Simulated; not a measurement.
# Thickness series of a Ti/MgO/Ti junction, part 2 of 6

Aim: the conductance of Ti/MgO/Ti junctions as the barrier thickens. Both electrodes are Ti hcp(0001); the barrier is MgO rock salt(111) (Mg and O faces). In the first transport cell, after relaxation, the nearest pair of electrode and barrier is Ti–Mg at 3.12 Å, at a slant, at the lower face and Ti–O at 1.83 Å, along the normal, at the upper one. All share a net of side 2.93 Å, which strains the lower electrode by +0.0 % and the barrier by -2.5 %, against typed lattice constants near PBE's. The first steps treat the bulk electrodes alone.

PBE DFT, plane waves, PAW files (the session's first sound run).

So far: The starting structure; The strained electrode.

**3. Relaxation**

System of this step: Ti/MgO/Ti. The cell holds 14 atoms: 8 Ti, 3 Mg and 3 O. Cell: a = 2.930 Å, b = 2.930 Å, c = 41.052 Å, α = 90.0°, β = 90.0°, γ = 120.0°. Vacuum lies along c.

The starting distances are typed guesses, too rough for a quantity that is exponential in distance. A short slab in vacuum serves: only the barrier and the layers next to it are taken over, and later cells can add or drop layers in the barrier's middle. The dipole correction removes the field that unlike faces would set up across the vacuum.

File input.yaml:

```yaml
crystal:
  lattice:
    - [2.93, 0.0, 0.0]
    - [-1.465, 2.5374544331, 0.0]
    - [0.0, 0.0, 41.0516984412]
  atoms:
    - { symbol: Ti, position: [0.33333333, 0.66666667, 0.1948762245] }
    - { symbol: Ti, position: [0.0, 0.0, 0.2515121272] }
    - { symbol: Ti, position: [0.33333333, 0.66666667, 0.3081480299] }
    - { symbol: Ti, position: [0.0, 0.0, 0.3647839327] }
    - { symbol: Mg, position: [0.33333333, 0.66666667, 0.4268981818] }
    - { symbol: O, position: [0.66666667, 0.33333333, 0.4573076569] }
    - { symbol: Mg, position: [0.0, 0.0, 0.4877171321] }
    - { symbol: O, position: [0.33333333, 0.66666667, 0.5181266072] }
    - { symbol: Mg, position: [0.66666667, 0.33333333, 0.5485360824] }
    - { symbol: O, position: [0.0, 0.0, 0.5789455575] }
    - { symbol: Ti, position: [0.0, 0.0, 0.6352160673] }
    - { symbol: Ti, position: [0.33333333, 0.66666667, 0.6918519701] }
    - { symbol: Ti, position: [0.0, 0.0, 0.7484878728] }
    - { symbol: Ti, position: [0.33333333, 0.66666667, 0.8051237755] }
kpoints:
  mp_grid: { grid: [12, 12, 1] }
scf:
  occupations: { method: fermi_dirac, width: 0.1 }
  max_iter: 150
hamiltonian:
  xc: pbe
efield:
  axis: 3
  dipole_correction: true
relax:
  f_tol: 0.04
  max_steps: 60
output:
  forces: true
```

Command:

```bash
$ dft run input.yaml --threads 4 --pin off --max-ram 12288MiB --backend cpu --events-out ev --progress --plain --runs-dir out
```

Numbers of over 12 decimals in the logs are rounded to 6 here.

What it wrote:

```text
[...]
Crystal: 14 atoms, lattice volume = 305.209 Å³
Basis set: ecut = 420 eV, 5897 PW (Γ), exchange–correlation on 40×40×576 points (8 copies of the dense FFT grid, shifted against one another)
Bands: 87, of which v1, the nominal top of the filled ones, is band 72 counted from 1 (71 counted from 0)
Symmetry: 6 space group operations
[...]
k-points: 19 of 144 (time reversal used)
[...]
SCF iter   1: F=—  HF=-27475.385469 eV  |F-HF|=—  |Δ(HF+E_count)|=         —  Δρ=1.99e-2  dr2=1.15e2  ethr=1.77e-3  p=0.015 e·Å  D=9.03e-3 V/Å  ΔV_dip=-0.37 eV  dr2_dipole=1.53e2  V_vac-E_F(+/−)=3.97/4.33 eV  ⟨swp⟩=8.8  Hψ=7156  notcnv=0
efield: sawtooth ramp at fractional position 0.9500 (placed from the atoms, in the widest stretch of the axis that holds none; the zero of the levels goes with the place), width 0.1000; the density the first Hamiltonian is built on has a dipole p = 0.015 e·Å; the dipole correction subtracts the counter field D = 9.03e-3 V/Å, which shifts the + side's vacuum level by -0.37 eV against the − side's; the planar-averaged density in the ramp window peaks in size at 1.7e-4 e/Å³
[...]
SCF iter   2: F=—  HF=-27475.129014 eV  |F-HF|=—  |Δ(HF+E_count)|=   2.56e-1  Δρ=5.12e-3  dr2=3.29e-1  ethr=1.77e-3  p=-0.000 e·Å  D=-5.11e-5 V/Å  ΔV_dip=0.00 eV  dr2_dipole=8.72e-2  V_vac-E_F(+/−)=4.40/4.40 eV  ⟨swp⟩=2.5  Hψ=2083  notcnv=0
[...]
SCF iter   7: F=-27475.117896 eV  HF=-27475.117897 eV  |F-HF|=5.67e-7  |Δ(HF+E_count)|=   5.72e-6  Δρ=4.36e-5  dr2=7.79e-6  ethr=2.78e-8  p=0.000 e·Å  D=1.61e-4 V/Å  ΔV_dip=-0.01 eV  dr2_dipole=9.46e-12  V_vac-E_F(+/−)=4.42/4.43 eV  ⟨swp⟩=4.4  Hψ=4990  notcnv=0
WARN: efield: at this solve's end the planar-averaged density reaches 1.90e-5 e/Å³ inside the ramp window [0.9256, 0.0744] (bound 1e-5 e/Å³); the window's nearer edge stands 4.95 Å from this solve's nearest atom along the axis. Its work functions, free energy, forces, stress, dipole, levels and responses can be off, and this figure does not tell by how much. A short vacuum, a low `basis.ecutwfc` or `basis.ecutrho_ratio` and negative occupations (`scf.occupations.method`) can put density there. See the manual's quickstart, § The vacuum guard
SCF 1 converged in 7 iterations: F = -27475.117896 eV  dr2 = 7.79e-6
[...]
relax step   1: F+E_penalty+E_count = -27475.11789624 eV  Δ(F+E_penalty+E_count) = +0.000e0 eV  max|allowed force component| = 3.696e0 eV/Å  Δτ_max = 0.0000 Å  (7 SCF iters, dr2 threshold 4.00e-5 eV, accepted)
[...]
SCF iter   1: F=—  HF=-27476.404281 eV  |F-HF|=—  |Δ(HF+E_count)|=         —  Δρ=1.40e-2  dr2=8.46e0  ethr=3.10e-3  p=0.000 e·Å  D=1.61e-4 V/Å  ΔV_dip=-0.01 eV  dr2_dipole=2.80e0  V_vac-E_F(+/−)=4.39/4.40 eV  ⟨swp⟩=5.1  Hψ=3754  notcnv=0
efield: sawtooth ramp at fractional position 0.9500 (handed on by an earlier solve), width 0.1000; the density the first Hamiltonian is built on has a dipole p = 0.000 e·Å; the dipole correction subtracts the counter field D = 1.61e-4 V/Å, which shifts the + side's vacuum level by -0.01 eV against the − side's; the planar-averaged density in the ramp window peaks in size at 1.6e-5 e/Å³
[...]
SCF iter   2: F=—  HF=-27476.336739 eV  |F-HF|=—  |Δ(HF+E_count)|=   6.75e-2  Δρ=8.84e-3  dr2=1.98e0  ethr=3.10e-3  p=0.000 e·Å  D=1.63e-4 V/Å  ΔV_dip=-0.01 eV  dr2_dipole=3.15e-1  V_vac-E_F(+/−)=4.40/4.41 eV  ⟨swp⟩=2.2  Hψ=2597  notcnv=0
[...]
SCF iter   7: F=-27476.195362 eV  HF=-27476.195366 eV  |F-HF|=3.88e-6  |Δ(HF+E_count)|=   8.29e-6  Δρ=4.37e-5  dr2=9.17e-6  ethr=6.94e-8  p=0.000 e·Å  D=2.23e-4 V/Å  ΔV_dip=-0.01 eV  dr2_dipole=1.16e-6  V_vac-E_F(+/−)=4.41/4.42 eV  ⟨swp⟩=3.3  Hψ=6561  notcnv=0
[...]
SCF 2 converged in 7 iterations: F = -27476.195362 eV  dr2 = 9.17e-6
relax step   2: F+E_penalty+E_count = -27476.19536164 eV  Δ(F+E_penalty+E_count) = -1.077e0 eV  max|allowed force component| = 2.794e0 eV/Å  Δτ_max = 0.1975 Å  (7 SCF iters, dr2 threshold 1.00e-4 eV, accepted)
SCF iter   1: F=—  HF=-27476.749506 eV  |F-HF|=—  |Δ(HF+E_count)|=         —  Δρ=1.46e-2  dr2=5.81e0  ethr=3.10e-3  p=0.000 e·Å  D=2.23e-4 V/Å  ΔV_dip=-0.01 eV  dr2_dipole=2.92e0  V_vac-E_F(+/−)=4.38/4.39 eV  ⟨swp⟩=5.0  Hψ=4260  notcnv=0
[...]
SCF iter   7: F=-27476.474547 eV  HF=-27476.474552 eV  |F-HF|=4.88e-6  |Δ(HF+E_count)|=   1.33e-5  Δρ=5.13e-5  dr2=9.30e-6  ethr=6.94e-8  p=-0.000 e·Å  D=-1.96e-4 V/Å  ΔV_dip=0.01 eV  dr2_dipole=3.68e-6  V_vac-E_F(+/−)=4.41/4.41 eV  ⟨swp⟩=3.8  Hψ=6476  notcnv=0
[...]
SCF 3 converged in 7 iterations: F = -27476.474547 eV  dr2 = 9.30e-6
relax step   3: F+E_penalty+E_count = -27476.47454685 eV  Δ(F+E_penalty+E_count) = -2.792e-1 eV  max|allowed force component| = 2.882e0 eV/Å  Δτ_max = 0.1949 Å  (7 SCF iters, dr2 threshold 1.00e-4 eV, accepted)
[...]
relax step   4: F+E_penalty+E_count = -27476.70003699 eV  Δ(F+E_penalty+E_count) = -2.255e-1 eV  max|allowed force component| = 3.810e-1 eV/Å  Δτ_max = 0.1950 Å  (8 SCF iters, dr2 threshold 1.00e-4 eV, accepted)
[...]
relax step   5: F+E_penalty+E_count = -27476.75077923 eV  Δ(F+E_penalty+E_count) = -5.074e-2 eV  max|allowed force component| = 2.831e-1 eV/Å  Δτ_max = 0.2000 Å  (8 SCF iters, dr2 threshold 9.07e-6 eV, accepted)
[...]
relax step   6: F+E_penalty+E_count = -27476.75672109 eV  Δ(F+E_penalty+E_count) = -5.942e-3 eV  max|allowed force component| = 1.848e-1 eV/Å  Δτ_max = 0.0629 Å  (8 SCF iters, dr2 threshold 5.01e-6 eV, accepted)
[...]
relax step   7: F+E_penalty+E_count = -27476.75877315 eV  Δ(F+E_penalty+E_count) = -2.052e-3 eV  max|allowed force component| = 6.499e-2 eV/Å  Δτ_max = 0.0229 Å  (5 SCF iters, dr2 threshold 1.45e-5 eV, accepted)
SCF iter   1: F=—  HF=-27476.762037 eV  |F-HF|=—  |Δ(HF+E_count)|=         —  Δρ=2.02e-3  dr2=1.51e-1  ethr=2.47e-4  p=-0.000 e·Å  D=-1.84e-4 V/Å  ΔV_dip=0.01 eV  dr2_dipole=1.03e-2  V_vac-E_F(+/−)=4.40/4.39 eV  ⟨swp⟩=2.1  Hψ=2715  notcnv=0
efield: sawtooth ramp at fractional position 0.9472 (placed anew in the vacuum of the place that an earlier solve handed on: the zero of the levels moves with the ramp), width 0.1000; the density the first Hamiltonian is built on has a dipole p = -0.000 e·Å; the dipole correction subtracts the counter field D = -1.84e-4 V/Å, which shifts the + side's vacuum level by +0.01 eV against the − side's; the planar-averaged density in the ramp window peaks in size at 1.3e-5 e/Å³
[...]
SCF iter   2: F=—  HF=-27476.759535 eV  |F-HF|=—  |Δ(HF+E_count)|=   2.50e-3  Δρ=7.31e-4  dr2=8.05e-3  ethr=1.05e-4  p=0.001 e·Å  D=4.86e-4 V/Å  ΔV_dip=-0.02 eV  dr2_dipole=6.89e-4  V_vac-E_F(+/−)=4.38/4.40 eV  ⟨swp⟩=1.0  Hψ=1919  notcnv=0
[...]
SCF iter   8: F=-27476.759276 eV  HF=-27476.759276 eV  |F-HF|=4.68e-8  |Δ(HF+E_count)|=   7.66e-8  Δρ=2.46e-6  dr2=5.96e-8  ethr=6.94e-11  p=-0.000 e·Å  D=-1.21e-4 V/Å  ΔV_dip=0.00 eV  dr2_dipole=7.59e-9  V_vac-E_F(+/−)=4.40/4.39 eV  ⟨swp⟩=3.9  Hψ=6560  notcnv=0
SCF 8 converged in 8 iterations: F = -27476.759276 eV  dr2 = 5.96e-8
relax step   8: F+E_penalty+E_count = -27476.75927620 eV  Δ(F+E_penalty+E_count) = -5.030e-4 eV  max|allowed force component| = 3.751e-2 eV/Å  Δτ_max = 0.0154 Å  (8 SCF iters, accepted)
SCF converged after 8 iterations
Free energy (F): -27476.759276 eV
[...]
Internal energy: -27476.362835 eV  (E = F + TS)
E sigma→0 (E₀):  -27476.561056 eV
Entropy (-TS):   -0.396441 eV (-28.317 meV/atom)
Fermi energy:    6.694969 eV
Dipole field:    D = -0.000026 V/Å  (p = -0.000044 e·Å, saw-weighted, corrected)
Work function:   Φ+ = 4.3972 eV   Φ− = 4.3962 eV
Levels:          The Fermi level and band energies are counted from a zero that moves with the ramp; work functions are not
[...]
--- Forces (eV/Å), atoms counted from 1 ---
  atom   1  Ti     0.00000000     0.00000000     0.00160840
  atom   2  Ti     0.00000000    -0.00000000    -0.00589256
  atom   3  Ti     0.00000000     0.00000000    -0.00230293
  atom   4  Ti     0.00000000    -0.00000000     0.01657125
  atom   5  Mg    -0.00000000    -0.00000000    -0.00206925
  atom   6  O      0.00000000    -0.00000000    -0.01198567
  atom   7  Mg     0.00000000    -0.00000000     0.00444218
  atom   8  O      0.00000000    -0.00000000     0.00232901
  atom   9  Mg     0.00000000    -0.00000000    -0.01375448
  atom  10  O      0.00000000     0.00000000     0.03750602
  atom  11  Ti     0.00000000    -0.00000000    -0.02349703
  atom  12  Ti     0.00000000     0.00000000    -0.03199634
  atom  13  Ti     0.00000000    -0.00000000     0.02259632
  atom  14  Ti     0.00000000     0.00000000     0.00641661
  max |Σ_I F_I| component: 2.85e-5 eV/Å
--- Relaxed structure (8 steps of the walk, 8 accepted, 0 SCFs on fresh bases) ---
  F+E_penalty+E_count = -27476.75927620 eV   max|allowed force component| = 3.751e-2 eV/Å
  atoms:
    - { symbol: Ti, position: [0.333333, 0.666667, 0.201214] }
    - { symbol: Ti, position: [-5.815453943436426e-17, 4.5315225600411944e-17, 0.254254] }
    - { symbol: Ti, position: [0.333333, 0.666667, 0.313037] }
    - { symbol: Ti, position: [-5.815453943436423e-17, 4.531522560041195e-17, 0.367777] }
    - { symbol: Mg, position: [0.333333, 0.666667, 0.431564] }
    - { symbol: O, position: [0.666667, 0.333333, 0.461580] }
    - { symbol: Mg, position: [-5.815453943436384e-17, 4.531522560041277e-17, 0.492793] }
    - { symbol: O, position: [0.333333, 0.666667, 0.521865] }
    - { symbol: Mg, position: [0.666667, 0.333333, 0.553224] }
    - { symbol: O, position: [-5.815453943436366e-17, 4.5315225600412776e-17, 0.580224] }
    - { symbol: Ti, position: [-5.815453943436431e-17, 4.5315225600411895e-17, 0.624874] }
    - { symbol: Ti, position: [0.333333, 0.666667, 0.682019] }
    - { symbol: Ti, position: [-5.815453943436426e-17, 4.5315225600411944e-17, 0.739980] }
    - { symbol: Ti, position: [0.333333, 0.666667, 0.793127] }
```

The job ended after 84 s (4 threads of Arm Neoverse V2, shared host; peak memory 1.1 GiB).

This run has no spin polarisation, although Ti can carry a moment.

Relaxation path:

| step | energy less that of the first step (eV) | largest force component (eV/Å) |
| --- | --- | --- |
| 1 | 0.0000 | 3.6960 |
| 2 | -1.0775 | 2.7944 |
| 3 | -1.3567 | 2.8822 |
| 4 | -1.5821 | 0.3810 |
| 5 | -1.6329 | 0.2831 |
| 6 | -1.6388 | 0.1848 |
| 7 | -1.6409 | 0.0650 |
| 8 | -1.6414 | 0.0375 |

Forces are held to the 6 operations that the run works with; a distortion that breaks them can't arise in this run.

The atoms that moved most (Å):

```
atom     dx     dy      dz  length
Ti14  0.000  0.000  -0.493   0.493
Ti11  0.000  0.000  -0.425   0.425
Ti12  0.000  0.000  -0.404   0.404
Ti13  0.000  0.000  -0.349   0.349
 Ti1  0.000  0.000   0.260   0.260
 Mg7  0.000  0.000   0.208   0.208
 Ti3  0.000  0.000   0.201   0.201
 Mg9  0.000  0.000   0.192   0.192
```

Numbers from this step:

| Quantity | Value |
| --- | --- |
| free energy | -27476.7593 eV |
| Fermi energy | 6.695 eV |

The largest force component on a free atom ends at 0.038 eV/Å. At one or more of this run's solves the program warned of density in the dipole ramp over its bound, where dipole, forces and levels can be off.

(Continued in part 3 of 6.)

[Logs are printed without paths, hosts, clocks, repeated set-up lines and the standing remarks that a program may print on its own settings, such as how far it seeks lower states.]

[Hosts, paths, dates, database ids (printed as entryN), source tags and the programs' standing remarks are cut or masked in the printed files.]
